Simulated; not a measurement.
# The Ti2NO2 MXene monolayer under a gate

Aim: charge, voltage and capacitance of the Ti2NO2 MXene monolayer in a field-effect set-up.

Method: plane-wave DFT, PBE-D3(BJ), built-in PAW.

### Step 1. Set-up

The cell holds 5 atoms: 2 O, 2 Ti and 1 N. Its edges and angles: a = 3.029 Å, b = 3.029 Å, c = 40.416 Å, α = 90.0°, β = 90.0°, γ = 120.0°. Vacuum lies along c.

### Step 2. Relaxing the slab

The starting cell is a guess, so the in-plane lattice and the atoms are relaxed first, with the slab cut off from its images along the normal.

Contents of input.yaml:

```yaml
crystal:
  lattice:
    - [3.02874, 0.0, 0.0]
    - [-1.51437, 2.6229657815, 0.0]
    - [0.0, 0.0, 40.4158413354]
  atoms:
    - { symbol: O, position: [0.3333333333, 0.6666666667, 0.4416585035] }
    - { symbol: Ti, position: [0.6666666667, 0.3333333333, 0.4704308986], spin: 1.0 }
    - { symbol: "N", position: [0.0, 0.0, 0.5] }
    - { symbol: Ti, position: [0.3333333333, 0.6666666667, 0.5295691014], spin: 1.0 }
    - { symbol: O, position: [0.6666666667, 0.3333333333, 0.5583414965] }
  periodic: [true, true, false]
magnetization:
  spin_polarized: true
kpoints:
  mp_grid: { grid: [12, 12, 1] }
hamiltonian:
  xc: pbe
  dispersion: d3bj
scf:
  occupations: { method: fermi_dirac, width: 0.05 }
  convergence: { dr2_threshold: 1.0e-09 }
relax:
  f_tol: 0.004
  max_steps: 90
  cell: {}
output:
  write_potential: true
  write_density: true
  volumetric_format: npy
```

Run with:

```bash
$ dft run input.yaml --threads 4 --pin off --max-ram 12288MiB --backend cpu --events-out ev --progress --plain --runs-dir out
```

Numbers of over 12 decimals in the logs are rounded to 6 here.

What it wrote:

```text
Warning: relax.cell: scf.convergence.dr2_threshold = 1e-9 eV is looser than the 2.3088717565e-10 eV advised for a relaxation that steers and ends on the stress (1e-10 eV for each atom of the cell: 5, times the square of relax.cell.stress_2d_tol = 0.05 N/m over 14.7 Å (the atoms' height at the walk's start and 5 Å past either face), 3.398e-2 GPa, over a crystal's default 0.05). What an SCF threshold leaves in a stress goes as its square root, and in the free energy as the threshold itself, and one threshold admits the most on a small cell: [figures from the program's tests cut] Set scf.convergence.dr2_threshold to 2.3088717565e-10 eV or tighter. [rest of the remark cut]
Engine: dft, x86_64-unknown-linux-gnu
Pseudopotentials: kind: paw
Pseudopotential: O, paw, valence charge 6, recommended cutoff 420 eV (normal), O.paw
Pseudopotential: Ti, paw, valence charge 12, recommended cutoff 420 eV (normal), Ti.paw
Pseudopotential: N, paw, valence charge 5, recommended cutoff 420 eV (normal), N.paw
Functional definition: PBE
  parameter kappa = 0.804
  parameter beta = 0.066725
  exchange = pbe_x(kappa = kappa, mu = beta*pi^2/3)
  correlation = pbe_c(beta = beta)
Crystal: 5 atoms, lattice volume = 321.075 Å³
Basis set: ecut = 420 eV, 6207 PW (Γ), exchange–correlation on 48×48×576 points (8 copies of the dense FFT grid, shifted against one another)
Bands: 27, of which v1, the nominal top of the filled ones, is band 21 counted from 1 (20 counted from 0)
Symmetry: 12 space group operations
Space group: P-3m1 (ITA 164), of the structure as read, at distance tolerance 6.8e-5 Å
Magnetic group: BNS 164.85 (UNI 1315), of the structure as read, at distance tolerance 6.8e-5 Å
k-points: 19 of 144
Non-local potential: O, projectors of the file, l = 0: 2, l = 1: 2, l = 2: 1
Non-local potential: Ti, projectors of the file, l = 0: 3, l = 1: 2, l = 2: 3, l = 3: 1
Non-local potential: N, projectors of the file, l = 0: 2, l = 1: 2, l = 2: 1
PAW form: soft (Blöchl's): semilocal exchange-correlation on the pseudo side does not see the compensation charge
PAW one-centre angular grid: O, 110 points (default); XC on 64 Gauss nodes
PAW one-centre angular grid: Ti, 590 points (default); XC on 64 Gauss nodes
PAW one-centre angular grid: N, 110 points (default); XC on 64 Gauss nodes
Initial density: superposition of atomic densities (neutral atoms: chi_scale 0, normalization atom)
Starting moments: Σ|m| = 2 μB on 2 of 5 sites
Initial wavefunctions: pseudopotential atomic-orbital guess
Functional: x = pbe(κ = 0.804, μ = 0.219515), c = pbe(β = 0.066725)
SCF iter   1: F=—  HF=-6531.296016 eV  |F-HF|=—  |Δ(HF+E_count)|=         —  Δρ=4.73e-2 (↑4.73e-2 ↓3.67e-2)  dr2=2.55e1  dr2_m=4.85e-1  M=0.646 μB ∫|m|=0.825 μB  β_m=0.30  ethr=3.10e-3  ⟨swp⟩=13.7  Hψ=7073  notcnv=0
Mixer restart at iter 1: flushing history
preconditioner: auto → LDOS  [metal: Δε(μ)=0.009 eV  Ē_g=10.889 eV  σ=0.050 eV  W_gap=0.04  n_scr=24 (ndim 8)  ℏωp=10.4 eV  f_vac=0.800  D(μ)=1.71/eV (n_scr^D=12)]
spin=Collinear: LDOS preconditioning applied to the charge; magnetization (m = ρ↑ − ρ↓) channel mixes plain (no charge-response kernel on spin).
SCF iter   2: F=—  HF=-6526.676621 eV  |F-HF|=—  |Δ(HF+E_count)|=    4.62e0  Δρ=2.40e-2 (↑2.40e-2 ↓1.62e-2)  dr2=6.02e0  dr2_m=2.28e-1  M=0.590 μB ∫|m|=0.805 μB  β_m=0.42  ethr=3.10e-3  ⟨swp⟩=5.6  Hψ=3384  notcnv=0  defer=37
SCF iter   3: F=—  HF=-6525.452485 eV  |F-HF|=—  |Δ(HF+E_count)|=    1.22e0  Δρ=6.82e-3 (↑6.82e-3 ↓6.72e-3)  dr2=1.32e-1  dr2_m=5.22e-2  M=0.468 μB ∫|m|=0.667 μB  β_m=0.52  ethr=3.10e-3  ⟨swp⟩=4.9  Hψ=3002  notcnv=0  defer=36
SCF iter   4: F=—  HF=-6525.609464 eV  |F-HF|=—  |Δ(HF+E_count)|=         —  Δρ=5.89e-3 (↑5.89e-3 ↓4.32e-3)  dr2=3.62e-2  dr2_m=6.72e-2  M=0.151 μB ∫|m|=0.267 μB  β_m=0.52  ethr=3.23e-4  ⟨swp⟩=4.9  Hψ=2592  notcnv=0  defer=25
SCF iter   5: F=—  HF=-6525.603049 eV  |F-HF|=—  |Δ(HF+E_count)|=   6.42e-3  Δρ=2.62e-3 (↑2.62e-3 ↓2.40e-3)  dr2=3.56e-3  dr2_m=1.77e-2  M=0.101 μB ∫|m|=0.179 μB  β_m=0.76  ethr=8.83e-5  ⟨swp⟩=3.2  Hψ=2061  notcnv=0  defer=25
SCF iter   6: F=—  HF=-6525.605103 eV  |F-HF|=—  |Δ(HF+E_count)|=   2.05e-3  Δρ=8.56e-4 (↑3.13e-4 ↓8.56e-4)  dr2=2.41e-3  dr2_m=7.34e-4  M=0.029 μB ∫|m|=0.054 μB  β_m=0.75  ethr=8.67e-6  ⟨swp⟩=3.3  Hψ=2616  notcnv=0  defer=25
SCF iter   7: F=—  HF=-6525.604900 eV  |F-HF|=—  |Δ(HF+E_count)|=   2.03e-4  Δρ=1.86e-4 (↑1.86e-4 ↓1.70e-4)  dr2=6.03e-5  dr2_m=7.95e-5  M=0.010 μB ∫|m|=0.019 μB  β_m=0.86  ethr=5.87e-6  ⟨swp⟩=3.7  Hψ=2467  notcnv=0  defer=25
SCF iter   8: F=—  HF=-6525.604979 eV  |F-HF|=—  |Δ(HF+E_count)|=   7.87e-5  Δρ=3.90e-5 (↑3.55e-5 ↓3.90e-5)  dr2=5.94e-6  dr2_m=1.33e-6  M=0.001 μB ∫|m|=0.002 μB  β_m=0.83  ethr=1.47e-7  ⟨swp⟩=4.1  Hψ=2711  notcnv=0  defer=25
SCF iter   9: F=—  HF=-6525.604986 eV  |F-HF|=—  |Δ(HF+E_count)|=   7.49e-6  Δρ=1.24e-5 (↑1.24e-5 ↓8.49e-6)  dr2=8.97e-7  dr2_m=1.51e-7  M=-0.000 μB ∫|m|=0.000 μB  β_m=0.89  ethr=1.45e-8  ⟨swp⟩=3.5  Hψ=2337  notcnv=0  defer=25
SCF iter  10: F=—  HF=-6525.604987 eV  |F-HF|=—  |Δ(HF+E_count)|=   1.32e-6  Δρ=4.30e-6 (↑2.92e-6 ↓4.30e-6)  dr2=4.37e-8  dr2_m=2.50e-8  M=0.000 μB ∫|m|=0.000 μB  β_m=0.86  ethr=2.19e-9  ⟨swp⟩=3.4  Hψ=2124  notcnv=0  defer=25
SCF iter  11: F=—  HF=-6525.604987 eV  |F-HF|=—  |Δ(HF+E_count)|=   9.48e-8  Δρ=1.32e-6 (↑9.65e-7 ↓1.32e-6)  dr2=6.16e-9  dr2_m=2.87e-9  M=0.000 μB ∫|m|=0.000 μB  β_m=0.85  ethr=1.07e-10  ⟨swp⟩=3.2  Hψ=2250  notcnv=0  defer=25
SCF iter  12: F=—  HF=-6525.604987 eV  |F-HF|=—  |Δ(HF+E_count)|=   1.08e-8  Δρ=4.90e-7 (↑4.90e-7 ↓4.83e-7)  dr2=8.01e-10  dr2_m=5.00e-10  M=0.000 μB ∫|m|=0.000 μB  β_m=0.88  ethr=1.50e-11  ⟨swp⟩=3.5  Hψ=2293  notcnv=0  defer=25
SCF iter  13: F=—  HF=-6525.604987 eV  |F-HF|=—  |Δ(HF+E_count)|=   1.03e-9  Δρ=1.52e-7 (↑1.40e-7 ↓1.52e-7)  dr2=7.19e-11  dr2_m=4.13e-11  M=0.000 μB ∫|m|=0.000 μB  β_m=0.83  ethr=1.95e-12  ⟨swp⟩=3.3  Hψ=2297  notcnv=0  defer=25
SCF iter  14: F=-6525.604987 eV  HF=-6525.604987 eV  |F-HF|=1.36e-11  |Δ(HF+E_count)|=  2.26e-10  Δρ=3.97e-8 (↑3.97e-8 ↓3.28e-8)  dr2=2.75e-12  dr2_m=3.30e-12  M=0.000 μB ∫|m|=0.000 μB  ethr=1.00e-12  ⟨swp⟩=7.9  Hψ=7049  notcnv=0
WARN: the starting moments were not kept: the SCF closed with an absolute magnetisation of 3.3e-6 μB, where they sum to 2 μB in size (2 sites). That is at most 0.1 of that sum. Measured as dr2_m measures the in/out step, that magnetisation stands 2.3e-12 eV from none, at or under the dr2_threshold of 1.0e-9 eV: it is no larger than a step whose dr2_m would equal this threshold. The system may hold no moment; this SCF [...]
[...]
relax step   5: F+E_penalty+E_count = -6526.46842264 eV  Δ(F+E_penalty+E_count) = -5.893e-5 eV  max|allowed force component| = 3.003e-3 eV/Å  Δτ_max = 0.0006 Å  P = -0.011 N/m  Ω = 310.634 Å³  energy of the carried Pulay correction = +7.014e-3 eV  fix = [c, alpha, beta]  reactions: c -0.000 N/m  (6 SCF iters, accepted)
[...]
relax step   6: F+E_penalty+E_count = -6526.46302034 eV  Δ(F+E_penalty+E_count) = +5.402e-3 eV  max|allowed force component| = 3.403e-3 eV/Å  Δτ_max = 0.0000 Å  P = -0.179 N/m  Ω = 310.634 Å³  fix = [c, alpha, beta]  reactions: c -0.000 N/m  stress off target by 1.79e-1 N/m on what of the cell is left free  SCF on the basis re-selected at this cell (its energy is not comparable with the rows above)  (6 SCF iters)
[...]
relax step   7: F+E_penalty+E_count = -6526.46327455 eV  Δ(F+E_penalty+E_count) = -2.542e-4 eV  max|allowed force component| = 1.586e-3 eV/Å  Δτ_max = 0.0010 Å  P = +0.003 N/m  Ω = 310.307 Å³  energy of the carried Pulay correction = +2.112e-4 eV  fix = [c, alpha, beta]  reactions: c +0.000 N/m  (7 SCF iters, accepted)
iter 1 solved again at ethr=3.11e-7 eV; its pass at ethr=3.10e-3 eV (dr2=1.28e-4 eV) is discarded
SCF iter   1: F=—  HF=-6526.462940 eV  |F-HF|=—  |Δ(HF+E_count)|=         —  Δρ=1.89e-6 (↑1.89e-6 ↓1.85e-6)  dr2=1.14e-8  dr2_m=2.95e-11  M=0.000 μB ∫|m|=0.000 μB  β_m=0.65  ethr=3.11e-7  ⟨swp⟩=6.9  Hψ=12266  notcnv=0
eigensolver tolerance schedule: the retry pair's looser diagonalisation over-reported the residual by 11176.53 of it (diagonalisation noise at an unbounded share of the residual, at the tolerance the schedule requests for it); recorded, not acted on — ethr = c·dr2/N_el stays at c = 1.0e-1
preconditioner: auto → LDOS  [metal: Δε(μ)=0.048 eV  Ē_g=9.427 eV  σ=0.050 eV  W_gap=0.24  n_scr=22 (ndim 8)  ℏωp=10.5 eV  f_vac=0.816  D(μ)=2.99/eV (n_scr^D=16)]
spin=Collinear: LDOS preconditioning applied to the charge; magnetization (m = ρ↑ − ρ↓) channel mixes plain (no charge-response kernel on spin).
SCF iter   2: F=—  HF=-6526.463054 eV  |F-HF|=—  |Δ(HF+E_count)|=   1.14e-4  Δρ=9.31e-7 (↑8.82e-7 ↓9.31e-7)  dr2=5.74e-9  dr2_m=1.52e-11  M=0.000 μB ∫|m|=0.000 μB  β_m=0.44  ethr=2.78e-11  ⟨swp⟩=6.4  Hψ=4268  notcnv=0
SCF iter   3: F=—  HF=-6526.463054 eV  |F-HF|=—  |Δ(HF+E_count)|=   2.12e-9  Δρ=5.63e-7 (↑5.38e-7 ↓5.63e-7)  dr2=1.08e-9  dr2_m=1.22e-11  M=0.000 μB ∫|m|=0.000 μB  β_m=0.72  ethr=1.40e-11  ⟨swp⟩=2.9  Hψ=1738  notcnv=0
SCF iter   4: F=-6526.463054 eV  HF=-6526.463054 eV  |F-HF|=6.11e-10  |Δ(HF+E_count)|=  8.96e-10  Δρ=1.29e-7 (↑1.29e-7 ↓1.15e-7)  dr2=1.59e-10  dr2_m=1.11e-12  M=0.000 μB ∫|m|=0.000 μB  ethr=2.44e-12  ⟨swp⟩=13.5  Hψ=8975  notcnv=0
the starting moments were not kept: the SCF closed with an absolute magnetisation of 5.6e-6 μB, where they sum to 2 μB in size (2 sites). That is at most 0.1 of that sum. Measured as dr2_m measures the in/out step, that magnetisation stands 6.6e-12 eV from none, at or under the dr2_threshold of 1.0e-9 eV: it is no larger than a step whose dr2_m would equal this threshold.
SCF 8 converged in 4 iterations: F = -6526.463054 eV  dr2 = 1.59e-10
relax step   8: F+E_penalty+E_count = -6526.46305441 eV  Δ(F+E_penalty+E_count) = +2.201e-4 eV  max|allowed force component| = 1.621e-3 eV/Å  Δτ_max = 0.0000 Å  P = -0.000 N/m  Ω = 310.307 Å³  fix = [c, alpha, beta]  reactions: c -0.000 N/m  stress off target by 4.08e-4 N/m on what of the cell is left free  SCF on the basis re-selected at this cell (its energy is not comparable with the rows above)  (4 SCF iters)
basis re-selected at this cell: Δ(F+E_penalty+E_count) = +2.201e-4 eV, ΔP = -0.003 N/m vs the last step (what re-selecting the basis moved, of the pressure what is left beyond the Pulay correction that the steps carried, after the strain that the cell walked since its last selection, with what the two solves' SCF thresholds leave and, on support functions, any second-order correction that the steps lacked; it is no m [...]
WARN: The output density's exchange-correlation potential varies sharply where the density is thin. Do not read a vacuum level from v_tot or v_xc, or from such a field of the output density. On a cell that repeats whose density bears no net charge and no dipole along the vacuum's axis use v_es (v_loc + v_h of the components); under efield.dipole_correction with no amplitude use v_es + v_field, which holds any externa [...]
SCF converged after 4 iterations
Magnetization: 0.0000 μB (20.5000 up, 20.5000 down)
Absolute magnetization: 0.0000 μB (∫|ρ↑−ρ↓|, with the PAW one-centre terms)
Spin contamination: 0.0000 ħ² per cell (⟨S²⟩ above its minimum at these occupations)
Per-site moments (μB) at R_I (Å): [(7.509141127943008e-8, 0.810287), (1.5692246745643915e-6, 0.810287), (-3.7507497382874733e-7, 0.879586), (1.569224674514115e-6, 0.810287), (7.509141125523665e-8, 0.810287)]
Free energy (F): -6526.463054 eV
Harris-Foulkes:  -6526.463054 eV  (|F-HF|=6.11e-10)
Internal energy: -6526.438174 eV  (E = F + TS)
E sigma→0 (E₀):  -6526.450614 eV
Entropy (-TS):   -0.024881 eV (-4.976 meV/atom)
Fermi energy:    -5.772566 eV
--- Per-component energies (eV) ---
  E_band       = -1077.293506
  E_kinetic    = 1029.561444
  E_local      = -165976.628981  (includes V_loc(G=0)·N_el)
  E_nonlocal   = 150.394261
  E_hartree    = 82329.687846
  E_xc         = -406.003907
  E_vxc        = -513.205640  (∫ρ·V_xc dr)
  E_paw        = -2535.118741  (= ΣΔE_a)
  E_vpaw       = -426.797252  (= ΣTr[D̂ρ^β])
  E_aug_tail   = 0.005281  (compensation charges beyond the density's cutoff)
  E_ewald      = 78882.867853
  E_disp       = -1.203230  (pairwise vdW)
  E_smearing   = -0.024881  (= −TS)
  E_closure    = -0.000000  (closes the sum)
  Σ components = -6526.463054   (vs F -6526.463054, Δ=0.00e0)
--- Forces (eV/Å), atoms counted from 1 ---
  atom   1  O     -0.00000000     0.00000000     0.00102985
  atom   2  Ti     0.00000000     0.00000000    -0.00162111
  atom   3  N      0.00000000    -0.00000000     0.00000000
  atom   4  Ti    -0.00000000    -0.00000000     0.00162111
  atom   5  O      0.00000000    -0.00000000    -0.00102985
  max |Σ_I F_I| component: 3.24e-17 eV/Å
--- 2D stress c σ (N/m, compression-positive) ---
       -0.000408       0.000000      -0.000000
        0.000000      -0.000408       0.000000
       -0.000000       0.000000      -0.000000
  P = ½ c Tr σ = -0.0004 N/m
--- Band table (eV; the first three rows and the last of 38) ---
  k-point 0 ↑: bands = [... 17 lower, -8.5771, -8.0508, -8.0508, -5.7419, -5.7419, -4.9910, -4.7973, -4.7973, ... 2 higher]
  k-point 1 ↑: bands = [... 17 lower, -8.5775, -8.3936, -8.2932, -5.6560, -5.4862, -5.1404, -4.7789, -4.5245, ... 2 higher]
  k-point 2 ↑: bands = [... 17 lower, -9.6118, -8.7521, -8.2970, -5.8123, -5.1002, -4.9045, -4.5764, -4.2424, ... 2 higher]
  k-point 18 ↓: bands = [... 17 lower, -10.1783, -9.5860, -9.5860, -5.1816, -4.7646, -4.7646, -3.9597, -3.8309, ... 2 higher]
  the weakly bound empty levels are not read free of the cell's end (no_gap_told)
--- Relaxed structure (6 steps of the walk, 6 accepted, 2 SCFs on fresh bases) ---
  F+E_penalty+E_count = -6526.46305441 eV   max|allowed force component| = 1.621e-3 eV/Å   (the final SCF, on the basis selected at the relaxed cell)
  cell:  # Å, volume = 310.3069 Å³
    - [2.977519, 0, 0]
    - [-1.488760, 2.578607, 0]
    - [0, 0, 40.4158413354]
  atoms:
    - { symbol: O, position: [0.333333, 0.666667, 0.445267] }
    - { symbol: Ti, position: [0.666667, 0.333333, 0.468785] }
    - { symbol: N, position: [0, 0, 0.500000] }
    - { symbol: Ti, position: [0.333333, 0.666667, 0.531215] }
    - { symbol: O, position: [0.666667, 0.333333, 0.554733] }
```

The job ended after 58 s (4 threads of Intel Xeon 6975P-C (Granite Rapids), shared host; peak memory 0.94 GiB; 3.4 min of CPU time).

The steps of the relaxation:

```csv
step,energy less that of the first step (eV),largest force component (eV/Å),volume (Å³)
1,0.0000,3.7560,321.07
2,-0.8221,0.7035,315.22
3,-0.8610,0.2657,308.93
4,-0.8634,0.0105,310.71
5,-0.8634,0.0030,310.63
6*,-0.8580,0.0034,310.63
7,-0.8583,0.0016,310.31
8*,-0.8581,0.0016,310.31
```

Relaxation steps marked * repeat the geometry before them on a plane-wave basis chosen anew for their cell, so energy and pressure can jump there.

Forces are held to the 12 operations that the run works with; a distortion that breaks them can't arise in this run.

```csv
cell as run,before,after,change
a (Å),3.029,2.978,-1.7 %
b (Å),3.029,2.978,-1.7 %
```

The atoms that moved most (Å, along periodic axes as changes of fractional coordinates times the final cell, across vacuum about the mean position):

```csv
atom,dx,dy,dz,length
O1,0.000,0.000,0.146,0.146
O5,0.000,0.000,-0.146,0.146
Ti4,0.000,0.000,0.067,0.067
Ti2,0.000,0.000,-0.067,0.067
```

Final coordinates:

```xyz
5
Lattice="2.9775 0.0000 0.0000 -1.4888 2.5786 0.0000 0.0000 0.0000 40.4158" Properties=species:S:1:pos:R:3
O     0.0000    1.7191   17.9959
Ti    1.4888    0.8595   18.9463
N     0.0000    0.0000   20.2079
Ti    0.0000    1.7191   21.4695
O     1.4888    0.8595   22.4200
```

This step gave:

* energy at zero smearing: -6526.4506 eV

The lattice constant a goes from 3.029 to 2.978 Å.

(Continued in part 2 of 3.)

[Logs are printed without paths, hosts, clocks, repeated set-up lines and the standing remarks that a program may print on its own settings, such as how far it seeks lower states.]

[Hosts, paths, dates, database ids (printed as entryN), source tags and the programs' standing remarks are cut or masked in the printed files.]

[Maps of the electrostatic potential energy from the program leave out the sawtooth potential of an applied field or a dipole correction, so their vacuum need not be flat; planar profiles and work functions include it.]
